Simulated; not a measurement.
# Photoemission of OH on a BN sheet in every 18 sites

Wanted: the XPS lines and the band structure of OH on a BN sheet in every 18 sites.

Method: DFT, PBE, plane-wave PAW, default files, scalar-relativistic.

## 1. Starting point

The cell holds 2 atoms: 1 B and 1 N. Cell: a = 2.512 Å, b = 2.512 Å, c = 16.000 Å, α = 90.0°, β = 90.0°, γ = 120.0°. It derives from BN. Vacuum lies along c.

## 2. The plain sheet

The plain sheet, as typed and not relaxed, is the reference.

Contents of input.yaml:

```yaml
crystal:
  lattice:
    - [2.512, 0.0, 0.0]
    - [-1.256, 2.1754558143, 0.0]
    - [0.0, 0.0, 16.0]
  atoms:
    - { symbol: B, position: [0.3333333333, 0.6666666667, 0.5] }
    - { symbol: "N", position: [0.6666666667, 0.3333333333, 0.5] }
kpoints:
  mp_grid: { grid: [30, 30, 1] }
  band_path:
    path:
      - [0.3333333333333, 0.3333333333333, 0.0]
      - [0.0, 0.0, 0.0]
      - [0.5, 0.0, 0.0]
      - [0.3333333333333, 0.3333333333333, 0.0]
    npoints: 20
scf:
  occupations: { method: fermi_dirac, width: 0.03 }
  n_extra_bands: 8
hamiltonian:
  xc: pbe
  pseudopotentials: { kind: paw }
output:
  forces: true
  write_potential: true
  volumetric_format: []
  efg: { contact_densities: true }
  dos:
    projected: true
    de: 0.05
    e_range: [-30, 12]
    method: { smearing: { sigma: 0.1, scheme: gaussian } }
  fatbands: true
```

On the command line:

```bash
> dft run input.yaml --threads 8 --pin off --max-ram 12288MiB --backend cpu --events-out ev --progress --plain --runs-dir out
```

Numbers of over 12 decimals in the logs are rounded to 6 here.

What it wrote:

```text
scf.n_extra_bands = 8 over 4 filled bands (N_el = 8.0): the run solves 12 bands
Engine: dft, aarch64-unknown-linux-gnu
Pseudopotentials: kind: paw
Pseudopotential: B, paw, valence charge 3, recommended cutoff 420 eV (normal), B.paw
Pseudopotential: N, paw, valence charge 5, recommended cutoff 420 eV (normal), N.paw
Functional definition: PBE
  parameter kappa = 0.804
  parameter beta = 0.066725
  exchange = pbe_x(kappa = kappa, mu = beta*pi^2/3)
  correlation = pbe_c(beta = beta)
Crystal: 2 atoms, lattice volume = 87.436 Å³
Basis set: ecut = 420 eV, 1727 PW (Γ), exchange–correlation on 36×36×216 points (8 copies of the dense FFT grid, shifted against one another)
Bands: 12, of which v1, the nominal top of the filled ones, is band 4 counted from 1 (3 counted from 0)
Symmetry: 12 space group operations
Space group: P-6m2 (ITA 187), of the structure as read, at distance tolerance 4.4e-5 Å
k-points: 91 of 900 (time reversal used)
Non-local potential: B, projectors of the file, l = 0: 2, l = 1: 2, l = 2: 1
Non-local potential: N, projectors of the file, l = 0: 2, l = 1: 2, l = 2: 1
PAW form: soft (Blöchl's): semilocal exchange-correlation on the pseudo side does not see the compensation charge
PAW one-centre angular grid: B, 110 points (default); XC on 64 Gauss nodes
PAW one-centre angular grid: N, 110 points (default); XC on 64 Gauss nodes
Initial density: superposition of atomic densities (neutral atoms: chi_scale 0, normalization atom), corrected by the library's trained network
Initial wavefunctions: pseudopotential atomic-orbital guess
Functional: x = pbe(κ = 0.804, μ = 0.219515), c = pbe(β = 0.066725)
SCF iter   1: F=—  HF=-542.426004 eV  |F-HF|=—  |Δ(HF+E_count)|=         —  Δρ=2.04e-3  dr2=1.60e-3  ethr=1.77e-3  ⟨swp⟩=6.0  Hψ=6993  notcnv=0  defer=13
preconditioner: auto → none  [insulator: Δε(μ)=4.562 eV  Ē_g=17.840 eV  σ=0.030 eV  W_gap=1.00  n_scr=8 (ndim 8)  ℏωp=11.2 eV  f_vac=0.747  D(μ)=0.00/eV (n_scr^D=0)  ε∞_Penn≈1.4]
SCF iter   2: F=—  HF=-542.427159 eV  |F-HF|=—  |Δ(HF+E_count)|=   1.15e-3  Δρ=9.45e-4  dr2=3.60e-4  ethr=2.00e-5  ⟨swp⟩=2.4  Hψ=2668  notcnv=0  defer=200
SCF iter   3: F=—  HF=-542.427363 eV  |F-HF|=—  |Δ(HF+E_count)|=   2.04e-4  Δρ=4.23e-4  dr2=7.16e-5  ethr=4.50e-6  ⟨swp⟩=2.3  Hψ=1691  notcnv=0  defer=200
SCF iter   4: F=—  HF=-542.427399 eV  |F-HF|=—  |Δ(HF+E_count)|=   3.60e-5  Δρ=3.29e-5  dr2=7.00e-7  ethr=8.95e-7  ⟨swp⟩=2.7  Hψ=1685  notcnv=0  defer=200
iter 5 did not close the SCF: its close was put off for the readings that it lacked (scf_convergence_deferred on its scf_iter line)
SCF iter   5: F=-542.427400 eV  HF=-542.427400 eV  |F-HF|=2.58e-7  |Δ(HF+E_count)|=   5.12e-7  Δρ=8.84e-6  dr2=5.08e-8  ethr=8.75e-9  ⟨swp⟩=2.0  Hψ=1508  notcnv=0  defer=201
iter 6 met the thresholds in force, and the SCF goes on: an eigenvalue changes by 38.81 meV, over its tolerance of 10.00 meV (output.eigenvalues, Limitations)
SCF iter   6: F=-542.427400 eV  HF=-542.427400 eV  |F-HF|=4.91e-8  |Δ(HF+E_count)|=   2.25e-7  Δρ=1.60e-6  dr2=1.29e-9  ethr=6.35e-10  ⟨swp⟩=12.5  Hψ=8266  notcnv=0
SCF iter   7: F=-542.427400 eV  HF=-542.427400 eV  |F-HF|=1.71e-11  |Δ(HF+E_count)|=   4.96e-8  Δρ=3.83e-7  dr2=7.02e-11  ethr=1.61e-11  ⟨swp⟩=8.5  Hψ=6928  notcnv=0
SCF 1 converged in 7 iterations: F = -542.427400 eV  dr2 = 7.02e-11
  greatest PAW one-centre occupation: 0.796 electrons in one spin orbital (limit 2), on the N atom at site 1 (counted from 0), in its partial waves of l = 0
NSCF: frozen V_eff on 61 k-points
WARN: The output density's exchange-correlation potential varies sharply where the density is thin. Do not read a vacuum level from v_tot or v_xc, or from such a field of the output density. On a cell that repeats whose density bears no net charge and no dipole along the vacuum's axis use v_es (v_loc + v_h of the components); under efield.dipole_correction with no amplitude use v_es + v_field, which holds any externa [...]
SCF converged after 7 iterations
an eigenvalue changed by more than its tolerance at an iteration that met the thresholds in force, so the SCF went on 1 time: the last check found none over its tolerance
Free energy (F): -542.427400 eV
Harris-Foulkes:  -542.427400 eV  (|F-HF|=1.71e-11)
Internal energy: -542.427400 eV  (E = F + TS)
E sigma→0 (E₀):  -542.427400 eV
Fermi energy:    -1.311941 eV
--- Per-component energies (eV) ---
  E_band       = -85.980609
  E_kinetic    = 182.759082
  E_local      = -2517.898898  (includes V_loc(G=0)·N_el)
  E_nonlocal   = 57.706678
  E_hartree    = 1164.164112
  E_xc         = -91.995394
  E_vxc        = -114.101316  (∫ρ·V_xc dr)
  E_paw        = -206.757095  (= ΣΔE_a)
  E_vpaw       = -22.774281  (= ΣTr[D̂ρ^β])
  E_aug_tail   = 0.000100  (compensation charges beyond the density's cutoff)
  E_ewald      = 869.594014
  E_smearing   = -0.000000  (= −TS)
  E_closure    = -0.000000  (closes the sum)
  Σ components = -542.427400   (vs F -542.427400, Δ=0.00e0)
--- Forces (eV/Å), atoms counted from 1 ---
  atom   1  B      0.00000000    -0.00000000     0.00000000
  atom   2  N      0.00000000     0.00000000     0.00000000
  max |Σ_I F_I| component: 5.46e-16 eV/Å
--- PAW observables at the nuclei: V_zz in 10²¹ V/m², potentials from the cell's mean, atoms counted from 1 ---
  atom   1  B  V_zz =    +2.776358   η = 0.0000   by run symmetry: allowed
            electrostatic potential = -313.657571 V   contact ρ = 486.825977 e/Å³
  atom   2  N  V_zz =    -0.313034   η = 0.0000   by run symmetry: allowed
            electrostatic potential = -503.518640 V   contact ρ = 1411.216163 e/Å³
--- Band table (eV; the first three rows and the last of 91) ---
  k-point 0: bands = [-21.2467, -8.8349, -4.9857, -4.9857, 1.0520, 2.0217, 2.4914, 4.0551, ... 4 higher]
  k-point 1: bands = [-21.2253, -8.8063, -5.0785, -5.0284, 1.0891, 2.0552, 2.5271, 4.0873, ... 4 higher]
  k-point 2: bands = [-21.1617, -8.7206, -5.3486, -5.1526, 1.1993, 2.1556, 2.6339, 4.1834, ... 4 higher]
  k-point 90: bands = [-17.6187, -11.4940, -10.7891, -3.6344, 1.0310, 8.7173, 9.6451, 10.9395, ... 4 higher]
```

Elapsed: 3 s, on 8 threads of Arm Neoverse V2, shared host; peak memory 0.5 GiB; 18 s of CPU time.

In the SCF lines HF is the Harris–Foulkes energy and dr2 the Hartree energy of the density residual, in eV; the loop may stop once dr2 is under the threshold and the program's other checks hold. Hψ counts applications of the Hamiltonian.

Numbers from this step:

| Property | Result |
| --- | --- |
| free energy | -542.4274 eV |
| Fermi energy | -1.312 eV |
| symmetry operations | 12 |
| gap on the k-mesh | 4.665 eV |
| zero of energy | valence-band maximum |
| share of occupied states in no projected shell | 0.0064 of the occupied states in the window |
| gap on the path | 4.665 eV |
| least direct gap on the path | 4.665 eV |
| valence top on path | 0 eV |
| ionisation potential, upper face | 5.820 eV |
| upper vacuum level less the lowest empty level (Kohn–Sham affinity) | 1.155 eV |
| ionisation potential, lower face | 5.820 eV |

Electronic bands along the path, in eV, zero at the valence-band maximum; v1 is the highest filled band, c1 the lowest empty one:

```
  point     v3     v2     v1    c1     c2
      K  -7.86  -7.16   0.00  4.67  12.35
halfway  -5.51  -3.91  -3.16  7.30   7.63
      Γ  -5.20  -1.35  -1.35  4.69   5.66
halfway  -5.09  -3.65  -2.95  6.63   7.37
      M  -8.85  -4.13  -0.90  4.79   9.66
halfway  -8.53  -5.47  -0.54  4.83  11.51
      K  -7.86  -7.16   0.00  4.67  12.35
```

Of the projections kept (B1, N2, not projected), the largest for each band there; the rest of the weight can lie on other orbitals:

```
point       v3       v2       v1                  c1                  c2
    K  N2 0.58  N2 0.69  N2 0.99             B1 0.99  not projected 1.00
    Γ  N2 0.55  N2 0.78  N2 0.78  not projected 0.74  not projected 0.79
    M  N2 0.70  N2 0.66  N2 0.86             B1 0.83             B1 0.60
    K  N2 0.58  N2 0.69  N2 0.99             B1 0.99  not projected 1.00
```

The electronic bands as a text plot (rows in eV, shown from -8.0 to 10.7 only):

```
   10.3 |     ++                                       ++
    9.5 |       +                                ++++++
    8.7 |        ++                             +
    7.9 |          ++                        +++
    7.2 |         +++++++               +++++++
    6.4 |       ++     + ++++        +++ ++    ++
    5.6 |    +++        +++  ++++++++ +++        ++
    4.8 |++++              +++++++++++             ++++++++++++++
    4.1 |
    3.3 |
    2.5 |
    1.7 |
    0.9 |
    0.2 |***                                                  ***
   -0.6 |   **                                      **********
   -1.4 |     ***            ********            ***
   -2.2 |        **      *****     ******      **
   -2.9 |          **  ** *           *  ******
   -3.7 |           ******             *************
   -4.5 |         **   ******        *****          ******
   -5.3 |       **  ***      ********     **              *
   -6.1 |    ***   *                        *              ***
   -6.8 |****    **                          ***              ***
   -7.6 |********                               *              **
         K                      Γ                    M          K
```

Simulated valence spectra by photon energy, shown to 13 eV, since a deeper line would dwarf them at some energies; the 100 % can be that line's tail at the edge; this run's widths, added to any smearing of the DOS itself: Gaussian 0.2 eV, Lorentzian 0.1 eV plus 0.03 an eV of depth. The intensity by binding energy, zero at the valence-band maximum; values in % of the maximum within 13 eV:

```
binding energy (eV)  21.2 eV  40.8 eV  1486.7 eV  5950 eV  9251.7 eV
               -1.0     1.21     1.30       1.54     1.47       1.48
               -0.5     2.16     2.32       2.06     1.73       1.69
                0.0     18.8     20.7       10.0     4.10       3.33
                0.5     47.0     50.7       22.6     7.83       5.90
                1.0     68.8     72.6       31.6     10.6       7.91
                1.5     67.2     69.3       31.3     12.0       9.52
                2.0     66.3     67.6       34.4     16.9       14.7
                2.5     66.1     66.9       38.4     22.6       20.5
                3.0     70.8     71.3       45.7     30.2       28.2
                3.5     79.7     80.0       55.7     39.5       37.5
                4.0     98.1     98.2       71.8     52.9       50.5
                4.5     85.5     86.1       76.2     62.9       61.3
                5.0     69.4     70.7       77.0     69.5       68.7
                5.5     48.0     50.6       74.9     74.3       74.4
                6.0     41.2     44.2       76.0     78.0       78.4
                6.5     38.6     42.1       80.4     84.2       84.9
                7.0     36.0     39.6       81.3     86.3       87.2
                7.5     37.9     41.4       82.5     87.5       88.4
                8.0     56.6     60.7       99.9     99.9       99.8
                8.5     45.3     49.7       83.6     82.2       81.7
                9.0     15.6     17.3       32.3     32.8       32.7
                9.5     4.05     4.66       12.7     14.4       14.7
               10.0     2.08     2.56       10.4     12.6       13.0
               10.5     1.34     1.83       10.7     13.5       13.9
               11.0    0.959     1.52       12.3     15.8       16.5
               11.5        -     1.42       15.3     19.9       20.8
               12.0        -     1.50       20.4     26.9       28.0
               12.5        -     1.81       29.8     39.4       41.1
```

Maxima picked by a test of local sharpness, so broad peaks and shoulders can be missing; peaks within 0.45 eV of a curve's cut are left out. Valence peaks, by row:

```
photon energy (eV)  binding energy (eV)  height (% of the maximum within 13 eV)  main shell  its share (%)
              21.2                8.028                                   56.88        N 2p           80.3
              21.2                4.128                                     100        N 2p          77.26
              21.2                2.778                                   69.97        N 2p          79.88
              21.2                2.378                                   68.25        N 2p          81.13
              21.2                1.878                                   67.87        N 2p             83
              21.2                1.528                                   67.42        N 2p          84.85
              21.2               0.9775                                   69.18        N 2p           89.5
              40.8                14.63                                   33.39        N 2s          64.12
              40.8                8.028                                   61.04        N 2p          83.64
              40.8                4.078                                     100        N 2p          86.42
              40.8                2.778                                   70.59        N 2p          88.48
              40.8                2.378                                   69.19        N 2p          89.42
              40.8                1.878                                   69.32        N 2p          90.81
              40.8                1.528                                   69.48        N 2p          92.01
              40.8               0.9275                                   73.19        N 2p          94.88
              1487                14.58                                   749.2        N 2s          97.44
              1487                8.028                                     100        B 2s          43.51
              1487                6.878                                   81.84        N 2s          44.47
              1487                6.578                                   81.05        N 2s          43.79
              1487                6.178                                   78.49        N 2s          42.88
              1487                5.528                                   75.02        N 2s          41.21
              1487                5.028                                   77.45        N 2s          36.39
              1487                4.478                                   76.32        N 2p          41.85
              1487                2.428                                   39.01        N 2p           67.3
              1487               0.9275                                   31.88        N 2p          93.35
              5950                14.58                                   998.6        N 2s          98.03
              5950                7.978                                     100        N 2s          47.22
              5950                6.928                                   86.69        N 2s          56.62
              5950                6.228                                   81.23        N 2s           55.3
              5950                5.528                                   74.69        N 2s          55.51
              5950                5.078                                   71.09        N 2s          54.02
              5950               0.9775                                   10.68        N 2p          78.23
              9252                14.58                                    1044        N 2s          98.13
              9252                7.978                                     100        N 2s          49.41
              9252                6.928                                   87.52        N 2s          58.69
              9252                6.228                                   81.74        N 2s          57.51
              9252                5.528                                   74.81        N 2s             58
              9252                5.078                                   70.43        N 2s          57.07
              9252               0.9775                                   7.928        N 2p          70.22
```

From the valence-band maximum. Planar mean, electrostatic potential against z:

```
z (Å)  planar mean, electrostatic potential (eV)
 0.00                                       5.82
 0.44                                       5.82
 0.89                                       5.82
 1.33                                       5.82
 1.78                                       5.82
 2.07                                       5.82
 2.52                                       5.82
 2.96                                       5.82
 3.41                                       5.82
 3.85                                       5.82
 4.30                                       5.82
 4.74                                       5.82
 5.19                                       5.82
 5.63                                       5.80
 5.93                                       5.76
 6.37                                       5.56
 6.81                                       4.65
 7.26                                      0.592
 7.70                                      -16.5
 8.15                                      -21.4
 8.59                                      -3.57
 9.04                                       3.88
 9.48                                       5.39
 9.93                                       5.73
10.22                                       5.79
10.67                                       5.81
11.11                                       5.82
11.56                                       5.82
12.00                                       5.82
12.44                                       5.82
12.89                                       5.82
13.33                                       5.82
13.78                                       5.82
14.07                                       5.82
14.52                                       5.82
14.96                                       5.82
15.41                                       5.82
15.85                                       5.82
```

The spectra weight each projected shell by its atomic cross section (Dirac–Hartree–Slater) and angular factor, for linear light with the analyser at 30° from the polarisation. Broadening, on top of any smearing of the DOS itself: a Gaussian of 0.2 eV and a Lorentzian of 0.1 eV plus 0.03 times the binding energy (full widths), Fermi edge at 300 K. Each atom is damped by exp[−depth/(λ cos θ)], θ = 60° from the normal, λ from the universal curve. Curves are cut 10 eV under the photon energy, above any shell that the free atom's threshold puts out of reach, or at the lower edge of the window: 11.2 eV at 21.2 eV, 19.3 eV at 40.8 eV, 19.3 eV at 1486.7 eV, 19.3 eV at 5950 eV and 19.3 eV at 9251.7 eV. Dipole terms alone, which is rough above 3 keV; no background, satellites or final-state effects.

How the area divides among the shells (%):

```
shell  21.2 eV  40.8 eV  1486.7 eV  5950 eV  9251.7 eV
 B 2s      2.5      4.9       10.8      9.6        9.3
 B 2p     15.9      9.8        0.3      0.1        0.0
 N 2s      0.0      9.7       81.0     88.5       89.5
 N 2p     81.6     75.6        7.9      1.8        1.2
```

Cross sections used, in Mb an electron:

```
shell  21.2 eV  40.8 eV  1486.7 eV  5950 eV  9251.7 eV
 B 2s     0.80     0.48     1.4e-4   2.1e-6     5.0e-7
 B 2p      1.6     0.36     2.4e-6   9.2e-9     1.4e-9
 N 2s        -     0.52     5.8e-4   1.0e-5     2.6e-6
 N 2p      3.1      1.3     2.8e-5   1.2e-7     2.1e-8
```

(Part 1 of 5 ends here.)

[Logs are printed without paths, hosts, clocks, repeated set-up lines and the standing remarks that a program may print on its own settings, such as how far it seeks lower states.]

[Hosts, paths, dates, database ids (printed as entryN), source tags and the programs' standing remarks are cut or masked in the printed files.]

[Maps of the electrostatic potential energy from the program leave out the sawtooth potential of an applied field or a dipole correction, so their vacuum need not be flat; work functions include it.]
